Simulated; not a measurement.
## Generalised stacking fault on (112) of a Nb-Li solid solution (54 atoms): a reference run and its variants

The cell holds 54 atoms: 30 Nb and 24 Li. Cell: a = 8.820 Å, b = 4.801 Å, c = 25.152 Å, α = 90.0°, β = 88.9°, γ = 90.0°. It derives from Nb and Li. Bcc Nb lattice (a = 3.3949 Å, the value set for the mixture), cell with z along [112], 3 x 1 x 3 periods; the third cell vector is tilted by 0.167 of 1/2<111> (its sense, twinning or antitwinning, isn't checked) and lengthened by 0.2 Å, so the cell holds one fault; displaced by a Gaussian of 0.01 Å; 24 of 54 Nb sites given to Li at random (lattice constant by Vegard's rule between Nb and Li).

Geometry: as in the input.

Reference run: Kohn-Sham DFT, PBE, PAW (set soft_2), plane waves, cutoff 420 eV, k-mesh 2×4×1, methfessel-paxton smearing of 0.15 eV.

```
r.m.s. force component                           : 0.5259 eV/Å
pressure                                         : -10.53 GPa
spacing of highest filled and lowest empty level : 0.0127 eV
SCF cycles                                       : 9
time                                             : 39 s on 8 threads of Intel Xeon Platinum 8175M at 2.50GHz (Skylake/Cascade Lake), shared host
```

Variants, in no order:
A. functional PBEsol
B. cutoff 200 eV
C. dispersion D3(BJ)+ATM
D. support functions high

**Question.** Rank the variants by how far their forces lie from the reference's, least first.

D, C, A, B.

| variant | Δ force, r.m.s. (meV/Å) | share of r.m.s. force (%) |
| --- | --- | --- |
| D. support functions high | 0.108 | 0.0205 |
| C. dispersion D3(BJ)+ATM | 8.87 | 1.69 |
| A. functional PBEsol | 66.3 | 12.6 |
| B. cutoff 200 eV | 100 | 19.0 |

The cell is under 6 Å thick along one periodic direction, so every atom has periodic images of itself close by, which move with it.

[Logs are printed without paths, hosts, clocks, repeated set-up lines and the standing remarks that a program may print on its own settings, such as how far it seeks lower states.]

[Hosts, paths, dates, database ids (printed as entryN), source tags and the programs' standing remarks are cut or masked in the printed files.]
